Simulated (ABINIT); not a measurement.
# Calculated records

Some values are withheld and marked by numbers in brackets.

## MgInBr3 (Pm-3m): Raman and infrared activity

It takes space group Pm-3m (No. 221, cubic). The conventional cell has a = 5.135 Å, b = 5.135 Å, c = 5.135 Å, α = 90.00°, β = 90.00°, γ = 90.00°. Nearest to In lie 12 Br at 3.63 Å. Nearest to Mg lie 6 Br at 2.57 Å. Nearest to Br lie 2 Mg at 2.57 Å. Farther neighbours and most contacts between anions are not listed.

| Item | Value |
| --- | --- |
| method | DFT LDA, scalar-relativistic, plane waves, HGH norm-conserving pseudopotentials |
| program | ABINIT 10.8.3 |
| settings of one run | cutoff 30 Ha, 4×4×4 k-mesh, nonlocal form Legendre, fixed occupations, q point (0, 0, 0), field response on, Raman on, tolvrs 1.00e-10 |
| notes | The structure was built from a prototype and need not be the compound’s stable phase. The program’s warnings: Pseudopotential file pspxc: 1, not equal TO input ixc: 7 
 and input ival=0 not equal disk file ival=13
. These are harmonic frequencies at zero temperature: anharmonic shifts and linewidths and thermal expansion are left out. The HGH files keep few electrons and have no core correction, which is cheap but rough for In and Mg. |
| space group after relaxation | Pm-3m |
| volume per atom | 27.1 Å³ |
| highest optical zone-centre mode (no LO-TO term) | 241.8 cm⁻¹ |
| lowest optical zone-centre mode | -39.7 cm⁻¹ |
| highest mode moved by the LO-TO term | [1] |
| mean high-frequency dielectric constant | 4.96 |
| largest Born charge in size (third of the trace) | 2.37 e |
| imaginary optical modes at the zone centre (no q mesh in this session) | yes |

Fill in the bracketed values.

[1] highest mode moved by the LO-TO term (MgInBr3): 280.1 cm⁻¹. Along the directions run, the highest mode that the macroscopic field moves lies at 280 cm⁻¹.

Wall times in the study that this comes from, which may hold more runs than are used here (ABINIT, LDA, MgInBr3, 5 atoms, k-mesh 4×4×4), on shared hosts:

| run | cutoff | hardware | runs | wall time |
| --- | --- | --- | --- | --- |
| single point | 30 Ha | 4 MPI ranks of Arm Neoverse V1 | 2 | 4.2 to 14 s each |
| relax cell and atoms | 31 Ha | 4 MPI ranks of Arm Neoverse V1 | 1 | 90 s |
| relax cell and atoms | 38 Ha | 4 MPI ranks of Arm Neoverse V1 | 1 | 48 s |
| non-self-consistent bands | 30 Ha | 4 MPI ranks of Arm Neoverse V1 | 1 | 5.7 s |
| zone-centre linear response | 30 Ha | 4 MPI ranks of Arm Neoverse V1 | 1 | 3.5 min |
| zone-centre analysis | 30 Ha | 1 thread of Arm Neoverse V1 | 2 | 1.5 s each |

Each time is that of one step. Some steps read the files of earlier runs, which need not all be listed here.

[Hosts, paths, dates, database ids (printed as entryN), source tags and the programs' standing remarks are cut or masked in the printed files.]
